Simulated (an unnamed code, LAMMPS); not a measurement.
# Liquid mixture of pyrrole and H2O at 300 K (156 atoms): cost and accuracy of settings, part 2 of 4

One fixed geometry of liquid mixture of pyrrole and H2O at 300 K (156 atoms) is solved on a ladder of settings. A setting counts as converged where the r.m.s. difference of forces stays under 1 % of the r.m.s. force.

unnamed code; Kohn-Sham DFT, PBE+D4, PAW (set soft_2), plane waves.

The cell: 60 C, 15 N, 79 H and 2 O. The network of contacts between molecules at the start is that of the classical potential that made the cell. The density was typed from a rule of thumb and may lie off the real one at this temperature. Only the Γ point is sampled in the main run, in a cell whose shortest periodic width is 12 Å.

So far. Step 4 (Norm-conserving potentials (1240 eV)): Forces differ from the reference by 15 meV/Å r.m.s., 1.5 % of their size; the pressure by -0.022 GPa. It took 53 s and 12 cycles; the reference's time can't be set against it, since the two runs asked for unlike analyses. Step 5 (Dispersion D3(BJ)+ATM): Forces differ from the reference by 28 meV/Å r.m.s., 2.6 % of their size; the pressure by +0.19 GPa.

## (6) K-mesh 2×2×2

A denser mesh tests the sampling of the Brillouin zone.

This step: Kohn-Sham DFT, PBE+D4, PAW (set soft_2), plane waves (unnamed code).

The input, input.yaml:

```yaml
crystal:
  lattice:
    - [12.12516, 0.0, 0.0]
    - [0.0, 12.12516, 0.0]
    - [0.0, 0.0, 12.12516]
  atoms:
    [... the 156 atom lines of step 3 ...]
kpoints:
  mp_grid: { grid: [2, 2, 2] }
hamiltonian:
  xc: pbe
  dispersion: d4
scf:
  occupations: { method: fixed }
output:
  forces: true
  stress: true
  populations: true
  dos:
    method: { smearing: { sigma: 0.15 } }
    de: 0.1
    projected: { site_lists: { C: [C], H: [H], "N": ["N"], O: [O] } }
  eigenvalues: true
```

Run with:

```bash
> dft run input.yaml --threads 8 --pin off --max-ram 15872MiB --backend cpu --events-out ev --progress --plain --runs-dir out
```

Numbers of over 12 decimals in the logs are rounded to 6 here.

Output:

```text
[...]
Crystal: 156 atoms, lattice volume = 1782.635 Å³
Basis set: ecut = 420 eV, 34889 PW (Γ), exchange–correlation on 180×180×180 points (8 copies of the dense FFT grid, shifted against one another)
Bands: 359, of which v1, the nominal top of the filled ones, is band 203 counted from 1 (202 counted from 0)
Symmetry: 1 space group operations
[...]
k-points: 8
[...]
SCF iter   1: F=—  HF=-23212.123409 eV  |F-HF|=—  |Δ(HF+E_count)|=         —  Δρ=7.86e-3  dr2=1.57e0  ethr=1.77e-3  ⟨swp⟩=5.0  Hψ=10017  notcnv=0  defer=1207
[...]
SCF iter   9: F=—  HF=-23211.786336 eV  |F-HF|=—  |Δ(HF+E_count)|=   4.74e-7  Δρ=3.18e-6  dr2=2.14e-7  ethr=7.06e-10  ⟨swp⟩=2.0  Hψ=3171  notcnv=0  defer=1203
SCF iter  10: F=-23211.786336 eV  HF=-23211.786336 eV  |F-HF|=2.73e-8  |Δ(HF+E_count)|=   3.07e-9  Δρ=1.36e-6  dr2=4.00e-8  ethr=2.46e-11  ⟨swp⟩=17.4  Hψ=21541  notcnv=0
SCF 1 converged in 10 iterations: F = -23211.786336 eV  dr2 = 4.00e-8
[...]
SCF converged after 10 iterations
Free energy (F): -23211.786336 eV
[...]
Internal energy: -23211.786336 eV  (E = F + TS)
E sigma→0 (E₀):  -23211.786336 eV
Fermi energy:    0.073679 eV
[...]
Σ components = -23211.786336   (vs F -23211.786336, Δ=0.00e0)
--- Forces (eV/Å), atoms counted from 1 ---
  atom   1  C     -1.06993228    -0.24960927     0.74587192
  atom   2  C     -0.02684994    -0.09175316    -0.60761525
  atom   3  C      0.59056291     0.51080994     0.11208675
  atom   4  N     -0.74178408    -0.80866305    -0.32847145
[...]
atom 156  H      0.85654003    -0.15699863    -0.50203056
  max |Σ_I F_I| component: 6.36e-5 eV/Å
--- Stress (GPa, compression-positive) ---
        0.088396      -0.572338       0.246447
       -0.572337       3.191277       0.225579
        0.246447       0.225579       1.692973
  P = ⅓ Tr σ = 1.6575 GPa (16.575 kbar)
--- Band table (eV; the first three rows and the last of 8) ---
[...]
--- Löwdin populations: 156 sites ---
  site symbol       q [e]
     0      C      4.1867
     1      C      4.1869
     2      C      4.1025
[...]
155      H      0.6199
  spilling = 0.012935 (of n_electrons = 406.000000)
```

The job ended after 2.2 min (8 threads of Arm Neoverse V2, shared host; peak memory 12 GiB; 14 min of CPU time).

The program notes that it cut back its work space to fit the memory limit.

Forces differ from the reference by 1.2 meV/Å r.m.s., 0.11 % of their size, well within a tolerance of 1 %. It took 2.2 min and 10 cycles; the reference's time can't be set against it, since the two runs asked for unlike analyses.

## (7) Support functions high

With localised support functions most steps grow linearly with size, though the diagonalisation grows faster unless the density matrix is cut; this run measures error and cost at this size. Besides, the program derives a nominal cutoff of 631 eV for this run, against the reference's 420.

This step: Kohn-Sham DFT, PBE+D4, PAW (set soft_2), localised support functions (high) (unnamed code).

input.yaml, the sections that differ from step 6:

```yaml
kpoints:
  mp_grid: { grid: [1, 1, 1] }
scf:
  occupations: { method: fixed }
  eigensolver: { kind: { support_functions: { accuracy: high } } }
  max_iter: 150
output:
  forces: true
  stress: true
  populations: true
  dos:
    method: { smearing: { sigma: 0.08 } }
    de: 0.1
    projected: { site_lists: { C: [C], H: [H], "N": ["N"], O: [O] } }
  eigenvalues: true
# crystal, hamiltonian: as in step 6
```

Output:

```text
Warning: scf.eigensolver.kind.support_functions: disabling space-group detection — the functions' gradient is summed over unrotated k-points, so no spatial operation reduces the k-mesh or symmetrises the density; time reversal is kept, so that k and −k are solved as one point where they differ and the mesh holds both, and exact exchange and, on two spinor components, a DFT+U term hold to it where the run has them: [...]
Warning: basis.ecutwfc = 631 eV, auto-derived: no grid that the accuracy of the support functions lays serves the files at the lower one that their records recommend; a deck with other species or settings can derive another value
settings of this run that can trade accuracy for cost: scf.eigensolver.kind.support_functions [...]
[...]
Crystal: 156 atoms, lattice volume = 1782.635 Å³
Basis set: ecut = 631 eV, 64085 PW (Γ), exchange–correlation on 250×250×250 points (8 copies of the dense FFT grid, shifted against one another)
Bands: 244, of which v1, the nominal top of the filled ones, is band 203 counted from 1 (202 counted from 0)
Symmetry: 1 space group operations
k-points: 1
[...]
SCF iter   1: F=—  HF=-23243.132240 eV  |F-HF|=—  |Δ(HF+E_count)|=         —  Δρ=1.11e-1  dr2=2.86e2  ethr=1.00e-1
[...]
SCF iter  17: F=—  HF=-23212.371370 eV  |F-HF|=—  |Δ(HF+E_count)|=   3.17e-4  Δρ=7.55e-7  dr2=2.32e-8  ethr=1.88e-11  κ⁻¹=1.8e-5(r=7)
SCF iter  18: F=-23212.371565 eV  HF=-23212.371565 eV  |F-HF|=1.01e-9  |Δ(HF+E_count)|=   1.95e-4  Δρ=3.61e-7  dr2=4.30e-9  ethr=5.71e-12
SCF 1 converged in 18 iterations: F = -23212.373584 eV  dr2 = 4.30e-9
[...]
output.dos: on the support functions the solved levels are converged up to 4.944 eV from the Fermi level, so that the curves end at 4.489 eV, below the run's highest bands: a larger scf.n_extra_bands or scf.max_iter (beside forces or a stress its default or more) can extend them
SCF converged after 18 iterations
Stability not checked: this state was not tested for a lower state beside it, because the mixer in use, unlike msr1, does not test its closes by its own steps (another_mixer; see scf.mixing.algorithm and scf.lower_state_search)
Free energy (F): -23212.373584 eV
[...]
Internal energy: -23212.373584 eV  (E = F + TS)
E sigma→0 (E₀):  -23212.373584 eV
Fermi energy:    0.073062 eV
[...]
Σ components = -23212.373584   (vs F -23212.373584, Δ=0.00e0)
--- Forces (eV/Å), atoms counted from 1 ---
  atom   1  C     -1.07724032    -0.25241751     0.74862342
  atom   2  C     -0.03080934    -0.09361024    -0.61367273
  atom   3  C      0.59507493     0.51225830     0.10389933
  atom   4  N     -0.73091877    -0.80584621    -0.32323843
[...]
atom 156  H      0.87705860    -0.16169193    -0.49784785
  max |Σ_I F_I| component: 8.97e-4 eV/Å
--- Stress (GPa, compression-positive) ---
        0.061603      -0.569749       0.245891
       -0.569750       3.165695       0.222536
        0.245891       0.222536       1.668338
  P = ⅓ Tr σ = 1.6319 GPa (16.319 kbar)
--- Band table (eV) ---
[...]
--- Löwdin populations: 156 sites ---
  site symbol       q [e]
     0      C      4.1866
     1      C      4.1868
     2      C      4.1025
[...]
155      H      0.6200
  spilling = 0.012934 (of n_electrons = 406.000000)
[...]
```

The job ended after 6 min (8 threads; peak memory 13 GiB).

The program notes that the band table was not solved further than the SCF left it and it switched symmetry off.

Keys that differ from the reference: support_functions.accuracy = "high" and scf.max_iter = 150.

Forces differ from the reference by 5.8 meV/Å r.m.s., 0.55 % of their size, within a tolerance of 1 %; the energy by -3.8 meV/atom and the pressure by -0.026 GPa. It took 6 min and 18 cycles; the reference's time can't be set against it, since the two runs asked for unlike analyses.

## (8) Spin polarised

Spin is switched on, but no starting moments are typed.

This step: Kohn-Sham DFT, PBE+D4, PAW (set soft_2), plane waves (unnamed code).

input.yaml, the sections that differ from step 7:

```yaml
scf:
  occupations: { method: fixed }
  lower_state_search: "off"
output:
  forces: true
  stress: true
  populations: intrinsic
  dos:
    method: { smearing: { sigma: 0.1 } }
    de: 0.1
    projected: { site_lists: { C: [C], H: [H], "N": ["N"], O: [O] } }
  eigenvalues: true
magnetization:
  spin_polarized: true
# crystal, kpoints, hamiltonian: as in step 7
```

Output:

```text
[...]
Crystal: 156 atoms, lattice volume = 1782.635 Å³
Basis set: ecut = 420 eV, 34889 PW (Γ), exchange–correlation on 180×180×180 points (8 copies of the dense FFT grid, shifted against one another)
Bands: 359, of which v1, the nominal top of the filled ones, is band 203 counted from 1 (202 counted from 0)
Symmetry: 1 space group operations
[...]
k-points: 1
[...]
SCF iter   1: F=—  HF=-23302.928705 eV  |F-HF|=—  |Δ(HF+E_count)|=         —  Δρ=5.45e-2 (↑5.45e-2 ↓5.45e-2)  dr2=2.64e2  dr2_m=0.00e0  M=0.000 μB ∫|m|=0.000 μB  β_m=0.30  ethr=3.10e-3  ⟨swp⟩=4.0  Hψ=1250  notcnv=0  defer=148
[...]
spin=Collinear: Resta preconditioning applied to the charge; magnetization (m = ρ↑ − ρ↓) channel mixes plain (no charge-response kernel on spin).
SCF iter   2: F=—  HF=-23242.880123 eV  |F-HF|=—  |Δ(HF+E_count)|=    6.00e1  Δρ=3.42e-2 (↑3.42e-2 ↓3.42e-2)  dr2=8.79e1  dr2_m=0.00e0  M=0.000 μB ∫|m|=0.000 μB  β_m=0.49  ethr=3.10e-3  ⟨swp⟩=3.0  Hψ=612  notcnv=0  defer=153
SCF iter   3: F=—  HF=-23212.915056 eV  |F-HF|=—  |Δ(HF+E_count)|=    3.00e1  Δρ=9.21e-3 (↑9.21e-3 ↓9.21e-3)  dr2=4.93e0  dr2_m=0.00e0  M=0.000 μB ∫|m|=0.000 μB  β_m=0.52  ethr=3.10e-3  ⟨swp⟩=3.0  Hψ=628  notcnv=0  defer=150
[...]
SCF iter  11: F=—  HF=-23211.783835 eV  |F-HF|=—  |Δ(HF+E_count)|=   8.94e-7  Δρ=3.36e-6 (↑3.36e-6 ↓3.36e-6)  dr2=1.03e-6  dr2_m=0.00e0  M=0.000 μB ∫|m|=0.000 μB  β_m=0.62  ethr=5.11e-10  ⟨swp⟩=2.0  Hψ=412  notcnv=0  defer=154
SCF iter  12: F=-23211.783835 eV  HF=-23211.783835 eV  |F-HF|=1.26e-9  |Δ(HF+E_count)|=   3.33e-7  Δρ=6.64e-7 (↑6.64e-7 ↓6.64e-7)  dr2=3.12e-8  dr2_m=0.00e0  M=0.000 μB ∫|m|=0.000 μB  ethr=2.46e-11  ⟨swp⟩=17.0  Hψ=3093  notcnv=0
SCF 1 converged in 12 iterations: F = -23211.783835 eV  dr2 = 3.12e-8
[...]
SCF converged after 12 iterations
Magnetization: 0.0000 μB (203.0000 up, 203.0000 down)
Absolute magnetization: 0.0000 μB (∫|ρ↑−ρ↓|)
[...]
Per-site moments (μB) at R_I (Å): [(0.0, 0.463635), (0.0, 0.467440), (0.0, 0.455669), (0.0, 0.412705), (0.0, 0.436140), (0.0, 0.463635), (0.0, 0.467440), (0.0, 0.455669), [...]
Free energy (F): -23211.783835 eV
[...]
Internal energy: -23211.783835 eV  (E = F + TS)
E sigma→0 (E₀):  -23211.783835 eV
Fermi energy:    0.073670 eV
[...]
Σ components = -23211.783835   (vs F -23211.783835, Δ=0.00e0)
--- Forces (eV/Å), atoms counted from 1 ---
  atom   1  C     -1.06974969    -0.24973780     0.74598965
  atom   2  C     -0.02667791    -0.09154601    -0.60727649
  atom   3  C      0.58987088     0.51106046     0.11095753
  atom   4  N     -0.74196182    -0.80876968    -0.32797810
[...]
atom 156  H      0.85807698    -0.15717629    -0.50132068
  max |Σ_I F_I| component: 5.58e-5 eV/Å
--- Stress (GPa, compression-positive) ---
        0.089235      -0.572645       0.246892
       -0.572645       3.191766       0.225853
        0.246892       0.225853       1.692322
  P = ⅓ Tr σ = 1.6578 GPa (16.578 kbar)
--- Band table (eV) ---
[...]
--- intrinsic populations: 156 sites ---
  site symbol       q [e]    m [muB]
     0      C      4.2416     0.0000
     1      C      4.2381     0.0000
     2      C      4.1561     0.0000
[...]
155      H      0.6271     0.0000
  spilling = -0.000000 (of n_electrons = 406.000000)
```

Elapsed: 16 s, on 8 threads; peak memory 2.6 GiB; 2 min of CPU time.

The program notes that spin was on with no starting moments.

Keys that differ from the reference: magnetization.spin_polarized = true and scf.lower_state_search = "off".

Forces differ from the reference by 0.014 meV/Å r.m.s., 0.0014 % of their size. The run ended on the unpolarised solution; from a start without moments that doesn't show that none is preferred.

The run gave:

```
free energy                                      : -23211.7838 eV
free energy per atom                             : -148.7935 eV/atom
SCF cycles                                       : 12
pressure                                         : 1.658 GPa
r.m.s. force component                           : 1.052 eV/Å
longest force                                    : 5.282 eV/Å
Fermi energy                                     : 0.07367 eV
gap (highest filled to lowest empty level) : 3.624 eV
```

Length of the force by element:

```tsv
element	coordination	atoms	mean length of the force (eV/Å)	spread	least	most
C	all	60	2.27	1.07	0.436	5.28
H	all	79	0.837	0.533	0.111	2.82
N	all	15	1.80	0.970	0.854	3.89
O	all	2	0.302	0.183	0.120	0.485
```

Intrinsic-atomic-orbital charges by element:

```tsv
element	coordination	atoms	mean charge (e)	spread	least	most
C	all	60	-0.207	0.0548	-0.294	-0.118
H	all	79	0.220	0.067	0.148	0.401
N	all	15	-0.225	0.0174	-0.261	-0.189
O	all	2	-0.772	4.0e-4	-0.773	-0.772
```

States in the cell by windows of 1 eV, zero at the Fermi level; the larger projections on atomic orbitals stand beside the total:

```tsv
from (eV)	to (eV)	total up	total down	C p	H s	N p	C s
-18	-16	0.0	0.0	0.0	0.0	0.0	0.0
-16	-15	0.3	0.3	0.1	0.1	0.0	0.2
-15	-14	14.4	14.4	7.0	3.3	1.8	12.2
-14	-13	10.0	10.0	2.6	2.4	3.6	10.9
-13	-12	5.3	5.3	1.3	1.3	2.1	5.8
-12	-11	0.0	0.0	0.0	0.0	0.0	0.0
-11	-10	4.1	4.1	1.7	1.9	2.8	1.5
-10	-9	24.1	24.1	16.1	9.2	11.6	9.8
-9	-8	17.8	17.8	15.9	9.0	2.3	6.2
-8	-7	0.9	0.9	0.1	0.5	0.1	0.0
-7	-6	8.7	8.7	9.7	3.6	3.4	0.1
-6	-5	34.4	34.4	36.7	12.5	16.8	1.2
-5	-4	31.1	31.1	42.7	12.2	4.1	0.8
-4	-3	2.8	2.8	2.9	0.8	0.2	0.0
-3	-2	2.0	2.0	0.4	0.0	0.2	0.0
-2	-1	14.4	14.4	18.7	0.1	9.1	0.1
-1	0	15.3	15.3	29.0	0.1	1.1	0.1
0	1	0.3	0.3	0.6	0.0	0.0	0.0
1	3	0.0	0.0	0.0	0.0	0.0	0.0
3	4	4.6	4.6	4.3	1.5	1.2	0.4
4	5	20.0	20.0	19.6	5.7	4.5	1.7
```

With fixed occupations the program's Fermi level is the highest filled level; weight inside the gap is the broadening of levels at its edges.

Between -21 and -18 eV lie 34 more states.

The levels nearest the highest filled one (over half full), pooled over k-points and spins:

```tsv
level less the highest filled one (eV)	occupation
-0.193	1
-0.193	1
-0.111	1
-0.111	1
0	1
0	1
3.62	0
3.62	0
3.89	0
3.89	0
3.95	0
3.95	0
```

## (9) Cutoff 300 eV

A lower cutoff means fewer plane waves; the question is what that does to the forces. It goes from 420 to 300 eV.

input.yaml, the sections that differ from step 8:

```yaml
scf:
  occupations: { method: fixed }
output:
  forces: true
  stress: true
  populations: true
  dos:
    method: { smearing: { sigma: 0.15 } }
    de: 0.1
    projected: { site_lists: { C: [C], H: [H], "N": ["N"], O: [O] } }
  eigenvalues: true
basis:
  ecutwfc: "300 eV"
# crystal, kpoints, hamiltonian: as in step 8
# magnetization: removed
```

Output:

```text
Warning: basis.ecutwfc = 300 eV is below the records' recommended 420 eV, and the density's cutoff is lower with it unless basis.ecutrho_ratio is high enough to keep the records' density cutoff: compare with a run at a higher cutoff
[...]
Crystal: 156 atoms, lattice volume = 1782.635 Å³
Basis set: ecut = 300 eV, 21079 PW (Γ), exchange–correlation on 144×144×144 points (8 copies of the dense FFT grid, shifted against one another)
Bands: 359, of which v1, the nominal top of the filled ones, is band 203 counted from 1 (202 counted from 0)
Symmetry: 1 space group operations
[...]
k-points: 1
[...]
SCF iter   1: F=—  HF=-23196.200374 eV  |F-HF|=—  |Δ(HF+E_count)|=         —  Δρ=1.14e-2  dr2=1.70e0  ethr=1.77e-3  ⟨swp⟩=5.0  Hψ=1232  notcnv=0  defer=151
[...]
SCF iter  10: F=-23196.057539 eV  HF=-23196.057539 eV  |F-HF|=3.37e-8  |Δ(HF+E_count)|=   4.07e-8  Δρ=1.54e-6  dr2=5.21e-8  ethr=2.46e-11  ⟨swp⟩=19.0  Hψ=2589  notcnv=0
SCF 1 converged in 10 iterations: F = -23196.057539 eV  dr2 = 5.21e-8
[...]
SCF converged after 10 iterations
Free energy (F): -23196.057539 eV
[...]
Internal energy: -23196.057539 eV  (E = F + TS)
E sigma→0 (E₀):  -23196.057539 eV
Fermi energy:    0.084134 eV
[...]
--- Forces (eV/Å), atoms counted from 1 ---
  atom   1  C     -1.17909199    -0.29048263     0.78176900
  atom   2  C     -0.10915221    -0.13540927    -0.70682437
  atom   3  C      0.65189192     0.50893386    -0.05189341
  atom   4  N     -0.49702914    -0.66713220    -0.26606477
  atom   5  C     -1.13165117    -0.84858483    -1.64604382
  atom   6  H      1.00019874     0.31840847    -0.15430369
  atom   7  H      0.91642377     0.53379737     0.92958727
  atom   8  H     -0.54591282    -0.13272860     0.20002190
  atom   9  H      0.99165237     0.32442393    -0.14322804
  atom  10  H      0.19776224     0.28436735     1.06178078
  atom  11  C      0.77735065     2.08394465     1.61671680
  atom  12  C     -2.95731786     1.56014269     0.74392475
  atom  13  C      0.95848538    -2.10545238    -0.59705186
  atom  14  N     -0.76174338    -0.06470336    -0.10497643
[...]
atom 155  H     -1.28277501    -0.27184692     0.89341324
  atom 156  H      0.88065559    -0.16026944    -0.50012359
  max |Σ_I F_I| component: 3.68e-5 eV/Å
--- Stress (GPa, compression-positive) ---
        1.109522      -0.703472       0.256581
       -0.703472       4.206700       0.337954
        0.256582       0.337954       2.602738
  P = ⅓ Tr σ = 2.6397 GPa (26.397 kbar)
--- Band table (eV) ---
[...]
--- Löwdin populations: 156 sites ---
  site symbol       q [e]
     0      C      4.1874
     1      C      4.1875
     2      C      4.1019
[...]
155      H      0.6150
  spilling = 0.012956 (of n_electrons = 406.000000)
```

Wall time 8.7 s (8 threads); peak memory 1.4 GiB.

The program notes that the cutoff lies under the one recommended for these potentials.

Forces differ from the reference by 92 meV/Å r.m.s., 8.7 % of their size, far over a tolerance of 1 %; the energy by +101 meV/atom, the pressure by +0.98 GPa and the gap by -0.011 eV. The setting is coarser than the default on purpose.

(Part 2 of 4 ends here.)

[Logs are printed without paths, hosts, clocks, repeated set-up lines and the standing remarks that a program may print on its own settings, such as how far it seeks lower states.]

[Hosts, paths, dates, database ids (printed as entryN), source tags and the programs' standing remarks are cut or masked in the printed files.]
